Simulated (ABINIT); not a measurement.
# GaI3 (Pm-3m): phonons by linear response, part 3 of 4

How does GaI3 (Pm-3m) vibrate, and is this structure a minimum?

ABINIT 10.8.3; DFT LDA, scalar-relativistic, plane waves, HGH norm-conserving pseudopotentials.

So far. Step 4 (Relaxation): The volume changes by +0.3 % in this run and stands +2.3 % from the first cell. Step 6 (Zone-centre response): The acoustic modes at Γ come out as far as 1.6 cm⁻¹ from zero, where they should vanish, a small numerical error. The lowest optical mode is imaginary, 72i cm⁻¹, an instability at this level and on this k mesh. The relaxed cell has a = 5.513 Å (conventional setting).

The structure was built from a prototype and need not be the compound's stable phase.

### Step 7. Modes with the sum rule

anaddb reads the merged derivatives and imposes the acoustic sum rule.

anaddb.abi

```
ddb_filepath "gamma_DDB"
output_file "anaddb.abo"
outdata_prefix "anaddb"
asr 1
chneut 1
enunit 2
eivec 1
nph1l 1
qph1l 0.0 0.0 0.0 1.0
```

mrgddb.in

```
gamma_DDB
merged
2
dfpt_gammao_DDB
gso_DDB
```

Run with:

```bash
mrgddb < mrgddb.in > mrgddb.log
OMP_NUM_THREADS=1 anaddb anaddb.abi > anaddb.log
```

Numbers of over 12 decimals in the logs are rounded to 6 here.

anaddb.abo, the main output file:

```text
-outvars_anaddb: echo values of input variables ----------------------

 Miscellaneous information :
      enunit         2
       eivec         1
         asr         1
 First list of wavevector (reduced coord.) :
       nph1l         1
       qph1l
                     0.00000000E+00  0.00000000E+00  0.00000000E+00    1.000E+00

================================================================================

 read the DDB information and perform some checks

  ==== Info on the Cryst% object ====
 Real(R)+Recip(G) space primitive vectors, cartesian coordinates (Bohr,Bohr^-1):
 R(1)= 10.4177627  0.0000000  0.0000000  G(1)=  0.0959899  0.0000000  0.0000000
 R(2)=  0.0000000 10.4177627  0.0000000  G(2)=  0.0000000  0.0959899  0.0000000
 R(3)=  0.0000000  0.0000000 10.4177627  G(3)=  0.0000000  0.0000000  0.0959899
 Unit cell volume ucvol=  1.1306375E+03 bohr^3
 Angles (23,13,12)=  9.00000000E+01  9.00000000E+01  9.00000000E+01 degrees
 Time-reversal symmetry is present
 Reduced atomic positions [iatom, xred, symbol]:
    1)    0.0000000  0.0000000  0.0000000  Ga
    2)    0.5000000  0.0000000  0.0000000   I
    3)    0.0000000  0.5000000  0.0000000   I
    4)    0.0000000  0.0000000  0.5000000   I

 DDB file with 3 blocks has been read.

================================================================================

 Treat the first list of vectors

  Phonon wavevector (reduced coordinates) :  0.00000  0.00000  0.00000
 Phonon energies in Hartree :
  -3.261606E-04 -3.261606E-04 -3.261606E-04 -8.031514E-05 -8.031514E-05
  -8.031514E-05  0.000000E+00  0.000000E+00  0.000000E+00  4.292207E-04
   4.292207E-04  4.292207E-04
 Phonon energies in meV     :
- -8.875283E+00 -8.875283E+00 -8.875283E+00 -2.185486E+00 -2.185486E+00
- -2.185486E+00  0.000000E+00  0.000000E+00  0.000000E+00  1.167969E+01
-  1.167969E+01  1.167969E+01
 Phonon frequencies in cm-1    :
- -7.158398E+01 -7.158398E+01 -7.158398E+01 -1.762714E+01 -1.762714E+01
- -1.762714E+01  0.000000E+00  0.000000E+00  0.000000E+00  9.420306E+01
-  9.420306E+01  9.420306E+01
 Phonon frequencies in Thz     :
- -2.146034E+00 -2.146034E+00 -2.146034E+00 -5.284483E-01 -5.284483E-01
- -5.284483E-01  0.000000E+00  0.000000E+00  0.000000E+00  2.824137E+00
-  2.824137E+00  2.824137E+00
 Phonon energies in Kelvin  :
- -1.029934E+02 -1.029934E+02 -1.029934E+02 -2.536152E+01 -2.536152E+01
- -2.536152E+01  0.000000E+00  0.000000E+00  0.000000E+00  1.355372E+02
-  1.355372E+02  1.355372E+02

 Eigendisplacements
 (will be given, for each mode : in cartesian coordinates
   for each atom the real part of the displacement vector,
   then the imaginary part of the displacement vector - absolute values smaller than 1.0d-7 are set to zero)
  Mode number    1   Energy   -3.261606E-04
 Attention : low frequency mode.
   (Could be unstable or acoustic mode)
-  1  0.00000000E+00  0.00000000E+00  2.35366807E-03
-     0.00000000E+00  0.00000000E+00  0.00000000E+00
-  2  0.00000000E+00  0.00000000E+00 -7.77879671E-04
-     0.00000000E+00  0.00000000E+00  0.00000000E+00
-  3  0.00000000E+00  0.00000000E+00 -7.77879671E-04
-     0.00000000E+00  0.00000000E+00  0.00000000E+00
-  4  0.00000000E+00  0.00000000E+00  2.62623058E-04
-     0.00000000E+00  0.00000000E+00  0.00000000E+00
  Mode number    2   Energy   -3.261606E-04
 Attention : low frequency mode.
   (Could be unstable or acoustic mode)
-  1  0.00000000E+00  2.35366807E-03  0.00000000E+00
-     0.00000000E+00  0.00000000E+00  0.00000000E+00
-  2  0.00000000E+00 -7.77879671E-04  0.00000000E+00
-     0.00000000E+00  0.00000000E+00  0.00000000E+00
-  3  0.00000000E+00  2.62623058E-04  0.00000000E+00
-     0.00000000E+00  0.00000000E+00  0.00000000E+00
-  4  0.00000000E+00 -7.77879671E-04  0.00000000E+00
-     0.00000000E+00  0.00000000E+00  0.00000000E+00
  Mode number    3   Energy   -3.261606E-04
 Attention : low frequency mode.
   (Could be unstable or acoustic mode)
-  1  2.35366807E-03  0.00000000E+00  0.00000000E+00
-     0.00000000E+00  0.00000000E+00  0.00000000E+00
-  2  2.62623058E-04  0.00000000E+00  0.00000000E+00
-     0.00000000E+00  0.00000000E+00  0.00000000E+00
-  3 -7.77879671E-04  0.00000000E+00  0.00000000E+00
-     0.00000000E+00  0.00000000E+00  0.00000000E+00
-  4 -7.77879671E-04  0.00000000E+00  0.00000000E+00
-     0.00000000E+00  0.00000000E+00  0.00000000E+00
  Mode number    4   Energy   -8.031514E-05
 Attention : low frequency mode.
   (Could be unstable or acoustic mode)
-  1  0.00000000E+00  0.00000000E+00  0.00000000E+00
-     0.00000000E+00  0.00000000E+00  0.00000000E+00
-  2  0.00000000E+00  0.00000000E+00  1.47016639E-03
-     0.00000000E+00  0.00000000E+00  0.00000000E+00
-  3  0.00000000E+00  0.00000000E+00 -1.47016639E-03
-     0.00000000E+00  0.00000000E+00  0.00000000E+00
-  4  0.00000000E+00  0.00000000E+00  0.00000000E+00
-     0.00000000E+00  0.00000000E+00  0.00000000E+00
  Mode number    5   Energy   -8.031514E-05
 Attention : low frequency mode.
   (Could be unstable or acoustic mode)
-  1  0.00000000E+00  0.00000000E+00  0.00000000E+00
-     0.00000000E+00  0.00000000E+00  0.00000000E+00
-  2  0.00000000E+00  1.47016639E-03  0.00000000E+00
-     0.00000000E+00  0.00000000E+00  0.00000000E+00
-  3  0.00000000E+00  0.00000000E+00  0.00000000E+00
-     0.00000000E+00  0.00000000E+00  0.00000000E+00
-  4  0.00000000E+00 -1.47016639E-03  0.00000000E+00
-     0.00000000E+00  0.00000000E+00  0.00000000E+00
  Mode number    6   Energy   -8.031514E-05
 Attention : low frequency mode.
   (Could be unstable or acoustic mode)
-  1  0.00000000E+00  0.00000000E+00  0.00000000E+00
-     0.00000000E+00  0.00000000E+00  0.00000000E+00
-  2  0.00000000E+00  0.00000000E+00  0.00000000E+00
-     0.00000000E+00  0.00000000E+00  0.00000000E+00
-  3  1.47016639E-03  0.00000000E+00  0.00000000E+00
-     0.00000000E+00  0.00000000E+00  0.00000000E+00
-  4 -1.47016639E-03  0.00000000E+00  0.00000000E+00
-     0.00000000E+00  0.00000000E+00  0.00000000E+00
  Mode number    7   Energy    0.000000E+00
 Attention : low frequency mode.
   (Could be unstable or acoustic mode)
-  1  0.00000000E+00  0.00000000E+00  1.10357836E-03
-     0.00000000E+00  0.00000000E+00  0.00000000E+00
-  2  0.00000000E+00  0.00000000E+00  1.10357849E-03
-     0.00000000E+00  0.00000000E+00  0.00000000E+00
-  3  0.00000000E+00  0.00000000E+00  1.10357849E-03
-     0.00000000E+00  0.00000000E+00  0.00000000E+00
-  4  0.00000000E+00  0.00000000E+00  1.10357836E-03
-     0.00000000E+00  0.00000000E+00  0.00000000E+00
  Mode number    8   Energy    0.000000E+00
 Attention : low frequency mode.
   (Could be unstable or acoustic mode)
-  1  0.00000000E+00 -1.10357836E-03  0.00000000E+00
-     0.00000000E+00  0.00000000E+00  0.00000000E+00
-  2  0.00000000E+00 -1.10357849E-03  0.00000000E+00
-     0.00000000E+00  0.00000000E+00  0.00000000E+00
-  3  0.00000000E+00 -1.10357836E-03  0.00000000E+00
-     0.00000000E+00  0.00000000E+00  0.00000000E+00
-  4  0.00000000E+00 -1.10357849E-03  0.00000000E+00
-     0.00000000E+00  0.00000000E+00  0.00000000E+00
  Mode number    9   Energy    0.000000E+00
 Attention : low frequency mode.
   (Could be unstable or acoustic mode)
-  1  1.10357836E-03  0.00000000E+00  0.00000000E+00
-     0.00000000E+00  0.00000000E+00  0.00000000E+00
-  2  1.10357836E-03  0.00000000E+00  0.00000000E+00
-     0.00000000E+00  0.00000000E+00  0.00000000E+00
-  3  1.10357849E-03  0.00000000E+00  0.00000000E+00
-     0.00000000E+00  0.00000000E+00  0.00000000E+00
-  4  1.10357849E-03  0.00000000E+00  0.00000000E+00
-     0.00000000E+00  0.00000000E+00  0.00000000E+00
  Mode number   10   Energy    4.292207E-04
-  1  0.00000000E+00  0.00000000E+00  1.05373243E-03
-     0.00000000E+00  0.00000000E+00  0.00000000E+00
-  2  0.00000000E+00  0.00000000E+00  5.81727562E-04
-     0.00000000E+00  0.00000000E+00  0.00000000E+00
-  3  0.00000000E+00  0.00000000E+00  5.81727562E-04
-     0.00000000E+00  0.00000000E+00  0.00000000E+00
-  4  0.00000000E+00  0.00000000E+00 -1.74238985E-03
-     0.00000000E+00  0.00000000E+00  0.00000000E+00
  Mode number   11   Energy    4.292207E-04
-  1  0.00000000E+00 -1.05373243E-03  0.00000000E+00
-     0.00000000E+00  0.00000000E+00  0.00000000E+00
-  2  0.00000000E+00 -5.81727562E-04  0.00000000E+00
-     0.00000000E+00  0.00000000E+00  0.00000000E+00
-  3  0.00000000E+00  1.74238985E-03  0.00000000E+00
-     0.00000000E+00  0.00000000E+00  0.00000000E+00
-  4  0.00000000E+00 -5.81727562E-04  0.00000000E+00
-     0.00000000E+00  0.00000000E+00  0.00000000E+00
  Mode number   12   Energy    4.292207E-04
-  1  1.05373243E-03  0.00000000E+00  0.00000000E+00
-     0.00000000E+00  0.00000000E+00  0.00000000E+00
-  2 -1.74238985E-03  0.00000000E+00  0.00000000E+00
-     0.00000000E+00  0.00000000E+00  0.00000000E+00
-  3  5.81727562E-04  0.00000000E+00  0.00000000E+00
-     0.00000000E+00  0.00000000E+00  0.00000000E+00
-  4  5.81727562E-04  0.00000000E+00  0.00000000E+00
-     0.00000000E+00  0.00000000E+00  0.00000000E+00

 Analysis of degeneracies and characters (maximum tolerance=1.00E-06 a.u.)
 For each vibration mode, or group of modes if degenerate,
 the characters are given for each symmetry operation (see the list in the log file).
 Symmetry characters of vibration mode #   1
       degenerate with vibration modes #   2 to    3
  3.0 -3.0 -1.0  1.0 -1.0  1.0 -1.0  1.0  1.0 -1.0 -1.0  1.0  1.0 -1.0 -1.0  1.0
  0.0 -0.0  0.0 -0.0 -0.0  0.0 -0.0  0.0  1.0 -1.0 -1.0  1.0 -1.0  1.0  1.0 -1.0
  0.0 -0.0 -0.0  0.0 -0.0  0.0  0.0 -0.0  1.0 -1.0  1.0 -1.0 -1.0  1.0 -1.0  1.0
 Symmetry characters of vibration mode #   4
       degenerate with vibration modes #   5 to    6
  3.0 -3.0 -1.0  1.0 -1.0  1.0 -1.0  1.0 -1.0  1.0  1.0 -1.0 -1.0  1.0  1.0 -1.0
 -0.0  0.0  0.0 -0.0 -0.0  0.0  0.0 -0.0 -1.0  1.0  1.0 -1.0  1.0 -1.0 -1.0  1.0
 -0.0  0.0 -0.0  0.0  0.0 -0.0  0.0 -0.0 -1.0  1.0 -1.0  1.0  1.0 -1.0  1.0 -1.0
 Symmetry characters of vibration mode #   7
       degenerate with vibration modes #   8 to    9
  3.0 -3.0 -1.0  1.0 -1.0  1.0 -1.0  1.0  1.0 -1.0 -1.0  1.0  1.0 -1.0 -1.0  1.0
 -0.0  0.0 -0.0  0.0  0.0 -0.0  0.0 -0.0  1.0 -1.0 -1.0  1.0 -1.0  1.0  1.0 -1.0
 -0.0  0.0  0.0 -0.0  0.0 -0.0 -0.0  0.0  1.0 -1.0  1.0 -1.0 -1.0  1.0 -1.0  1.0
 Symmetry characters of vibration mode #  10
       degenerate with vibration modes #  11 to   12
  3.0 -3.0 -1.0  1.0 -1.0  1.0 -1.0  1.0  1.0 -1.0 -1.0  1.0  1.0 -1.0 -1.0  1.0
 -0.0  0.0 -0.0  0.0  0.0 -0.0  0.0 -0.0  1.0 -1.0 -1.0  1.0 -1.0  1.0  1.0 -1.0
 -0.0  0.0  0.0 -0.0  0.0 -0.0 -0.0  0.0  1.0 -1.0  1.0 -1.0 -1.0  1.0 -1.0  1.0
-
```

It took 0.56 s on 1 thread of Arm Neoverse V2, shared host.

Read from the output:

* highest optical zone-centre mode (no LO-TO term): 94.2 cm⁻¹
* lowest optical zone-centre mode: -71.58 cm⁻¹

No LO-TO term; unit eigenvectors of the mass-weighted matrix, from anaddb's displacements. Modes at Γ, with each element's share of the kinetic energy (negative means imaginary):

```
mode  frequency (cm⁻¹)  symmetry  Ga %  I %
   1             -71.6       T1u    70   30
   2             -71.6       T1u    70   30
   3             -71.6       T1u    70   30
   4             -17.6       T2u     0  100
   5             -17.6       T2u     0  100
   6             -17.6       T2u     0  100
   7               0.0  acoustic    15   85
   8               0.0  acoustic    15   85
   9               0.0  acoustic    15   85
  10              94.2       T1u    14   86
  11              94.2       T1u    14   86
  12              94.2       T1u    14   86
```

Displacements in mode 1 (-71.6 cm⁻¹), the largest set to 1:
```
Ga1  0.00  0.00  1.00
I2   0.00  0.00 -0.33
I3   0.00  0.00 -0.33
I4   0.00  0.00  0.11
```

Displacements in mode 10 (94.2 cm⁻¹), the largest set to 1:
```
Ga1  0.00  0.00  0.60
I2   0.00  0.00  0.33
I3   0.00  0.00  0.33
I4   0.00  0.00 -1.00
```

The rule moves no optical mode by more than 0.2 cm⁻¹.

### Step 8. Linear response on the mesh

Linear response treats each wavevector in the unit cell, with no supercell; the 2×2×2 mesh fixes the range of the force constants to be had.

dfpt_q.abi

```
ndtset 3

# wavevectors
qpt1 0.5 0.0 0.0
qpt2 0.5 0.5 0.0
qpt3 0.5 0.5 0.5

# displacements
getwfk_filepath "gso_WFK"
getwfq_filepath "gso_WFK"
kptopt 3
nqpt 1
rfphon 1
rfatpol 1 4
rfdir 1 1 1
tolvrs 1.0d-10
prtwf 0

# basis, mesh and filling
ecut 20.0
ixc 7
ngkpt 6 6 6
nshiftk 1
shiftk 0.0 0.0 0.0
istwfk *1
occopt 7
tsmear 0.01
nband 19
nstep 100
diemac 1000000.0
prtebands 0
prtgsr 0
useylm 1

# cell and atoms
acell 3*1.0 Angstrom
rprim 
    5.512842623 0.0 0.0
    0.0 5.512842623 0.0
    0.0 0.0 5.512842623
ntypat 2
znucl 31 53
natom 4
typat 1 2 2 2
xred 
    0.0 0.0 0.0
    0.5 0.0 0.0
    0.0 0.5 0.0
    0.0 0.0 0.5
pp_dirpath "./pseudo"
pseudos "Ga.hgh, I.hgh"
```

Run with:

```bash
OMP_NUM_THREADS=1 mpirun -n 4 abinit dfpt_q.abi > dfpt_q.log
```

dfpt_q.abo, the main output file:

```text
[banners, grids, parts of the stress and lines that vanish by symmetry left out]
- input  file    -> dfpt_q.abi
- output file    -> dfpt_q.abo
- root for input  files -> dfpt_qi
[...]
DATASET    1 : space group Pm -3 m (#221); Bravais cP (primitive cubic)
[...]
nfft =       91125          nkpt =         216
[...]
DATASET    2 : space group Pm -3 m (#221); Bravais cP (primitive cubic)
[...]
nfft =       91125          nkpt =         216
[...]
DATASET    3 : space group Pm -3 m (#221); Bravais cP (primitive cubic)
[...]
nfft =       91125          nkpt =         216
[...]
== DATASET  1 ==================================================================
[...]
cutoff_energies: {ecut:  20.0, pawecutdg:  -1.0, }
[...]
Exchange-correlation functional for the present dataset will be:
  LDA: Perdew-Wang 92 LSD fit to Ceperley-Alder data - ixc=7
[...]
Perturbation : displacement of atom   1   along direction   1
[...]
-ETOT  1   546.71003638792      4.480E+02 3.729E+00 5.784E+06
 ETOT  2   26.757288869436     -5.200E+02 9.083E-01 1.439E+05
 ETOT  3   24.118953045478     -2.638E+00 2.280E-01 2.744E+05
 ETOT  4   6.932309     -1.719E+01 9.533E-02 4.400E+04
 ETOT  5   4.330239     -2.602E+00 2.244E-01 2.085E+03
[...]
At SCF step   16       vres2   =  5.88E-11 < tolvrs=  1.00E-10 =>converged.
[...]
Perturbation : displacement of atom   1   along direction   2
[...]
-ETOT  1   51.760347576031     -3.435E+01 5.954E+00 1.375E+05
[...]
At SCF step   14       vres2   =  3.79E-11 < tolvrs=  1.00E-10 =>converged.
[...]
Perturbation : displacement of atom   2   along direction   1
[...]
-ETOT  1   11180.085619052      1.049E+04 5.239E+02 1.254E+08
[...]
At SCF step   16       vres2   =  8.73E-11 < tolvrs=  1.00E-10 =>converged.
[...]
Perturbation : displacement of atom   2   along direction   2
[...]
-ETOT  1   213.09241393179     -4.196E+02 5.998E+00 5.617E+05
[...]
At SCF step   14       vres2   =  9.80E-11 < tolvrs=  1.00E-10 =>converged.
[...]
Perturbation : displacement of atom   3   along direction   1
[...]
-ETOT  1   2454.5407501434      1.753E+03 4.132E+01 2.783E+07
[...]
Perturbation : displacement of atom   3   along direction   2
[...]
-ETOT  1   431.13340452097     -1.944E+02 6.873E+00 1.087E+06
[...]
Perturbation : displacement of atom   3   along direction   3
[...]
-ETOT  1   249.93630464182     -3.828E+02 4.426E+00 6.783E+05
[...]
Phonon wavevector (reduced coordinates) :  0.50000  0.00000  0.00000
 Phonon energies in Hartree :
[...]
Phonon frequencies in cm-1    :
- -6.406348E+01 -6.406348E+01 -5.421954E+01 -4.428026E+01 -3.055899E+01
- -3.055899E+01  1.929890E+01  1.929890E+01  7.506602E+01  9.505904E+01
-  9.505904E+01  1.273488E+02
[...]
== DATASET  2 ==================================================================
[...]
cutoff_energies: {ecut:  20.0, pawecutdg:  -1.0, }
[...]
Exchange-correlation functional for the present dataset will be:
  LDA: Perdew-Wang 92 LSD fit to Ceperley-Alder data - ixc=7
[...]
Perturbation : displacement of atom   1   along direction   1
[...]
-ETOT  1   213.53329131691      1.209E+02 2.654E+00 1.196E+06
[...]
Perturbation : displacement of atom   1   along direction   3
[...]
-ETOT  1   46.315148862307     -3.936E+01 2.429E+00 1.128E+05
[...]
Perturbation : displacement of atom   2   along direction   1
[...]
-ETOT  1   2315.8880103447      1.655E+03 1.742E+02 1.352E+07
[...]
Perturbation : displacement of atom   2   along direction   2
[...]
-ETOT  1   639.19376081167     -2.890E+01 9.227E+00 3.493E+06
[...]
Perturbation : displacement of atom   2   along direction   3
[...]
-ETOT  1   199.65950087998     -4.307E+02 6.488E+00 4.933E+05
[...]
Perturbation : displacement of atom   4   along direction   1
[...]
-ETOT  1   881.75335214309      2.137E+02 1.916E+01 5.376E+06
[...]
Perturbation : displacement of atom   4   along direction   3
[...]
-ETOT  1   395.01838664069     -2.281E+02 5.444E+00 9.172E+05
[...]
Phonon wavevector (reduced coordinates) :  0.50000  0.50000  0.00000
 Phonon energies in Hartree :
[...]
Phonon frequencies in cm-1    :
- -5.031654E+01 -4.836297E+01 -4.836297E+01 -3.695798E+01 -2.914547E+01
- -2.914547E+01 -1.965299E+01  5.209022E+01  8.655127E+01  9.836455E+01
-  1.295002E+02  1.295002E+02
[...]
== DATASET  3 ==================================================================
[...]
cutoff_energies: {ecut:  20.0, pawecutdg:  -1.0, }
[...]
Exchange-correlation functional for the present dataset will be:
  LDA: Perdew-Wang 92 LSD fit to Ceperley-Alder data - ixc=7
[...]
Perturbation : displacement of atom   1   along direction   1
[...]
-ETOT  1   138.23637615681      4.794E+01 4.433E+00 5.680E+05
[...]
Perturbation : displacement of atom   2   along direction   1
[...]
-ETOT  1   1369.9575376814      7.216E+02 6.590E+00 5.640E+06
[...]
At SCF step   13       vres2   =  3.94E-11 < tolvrs=  1.00E-10 =>converged.
[...]
Perturbation : displacement of atom   2   along direction   2
[...]
-ETOT  1   455.10156999010     -2.004E+02 2.209E+01 1.855E+06
[...]
ETOT 12 -0.383325      2.683E-11 4.070E-08 3.548E-10
 ETOT 13 -0.383325     -1.796E-11 2.380E-08 1.393E-11
 At SCF step   13       vres2   =  1.39E-11 < tolvrs=  1.00E-10 =>converged.
[...]
Phonon wavevector (reduced coordinates) :  0.50000  0.50000  0.50000
 Phonon energies in Hartree :
[...]
Phonon frequencies in cm-1    :
- -3.766098E+01 -3.766098E+01 -3.766098E+01 -7.248441E+00 -7.248441E+00
- -7.248441E+00  4.563816E+01  4.563816E+01  1.188110E+02  1.350431E+02
-  1.350431E+02  1.350431E+02
[...]
strten2     0.0000000000E+00  0.0000000000E+00  0.0000000000E+00
           strten3     0.0000000000E+00  0.0000000000E+00  0.0000000000E+00
================================================================================
```

The job ended after 40 min (4 MPI ranks; 2.7 h of CPU time).

Numbers from this step:

| Property | Result |
| --- | --- |
| lowest mode on the q mesh (acoustic ones at the zone centre apart) | -71.58 cm⁻¹ |

Frequencies (cm⁻¹) before the sum rule at the irreducible wavevectors but Γ, which is solved apart; negative means imaginary. Frequencies by wavevector:

```csv
q (fractions),star,mode 1,mode 2,mode 3,mode 4,mode 10,mode 11,mode 12
0.5 0 0,3,-64.06,-64.06,-54.22,-44.28,95.06,95.06,127.3
0.5 0.5 0,3,-50.32,-48.36,-48.36,-36.96,98.36,129.5,129.5
0.5 0.5 0.5,1,-37.66,-37.66,-37.66,-7.25,135,135,135
```

(Part 3 of 4 ends here.)

[Host names and launcher messages were left out of these logs when they were recorded.]

[Logs are printed without paths, hosts, clocks, repeated set-up lines and the standing remarks that a program may print on its own settings, such as how far it seeks lower states.]

[Hosts, paths, dates, database ids (printed as entryN), source tags and the programs' standing remarks are cut or masked in the printed files.]
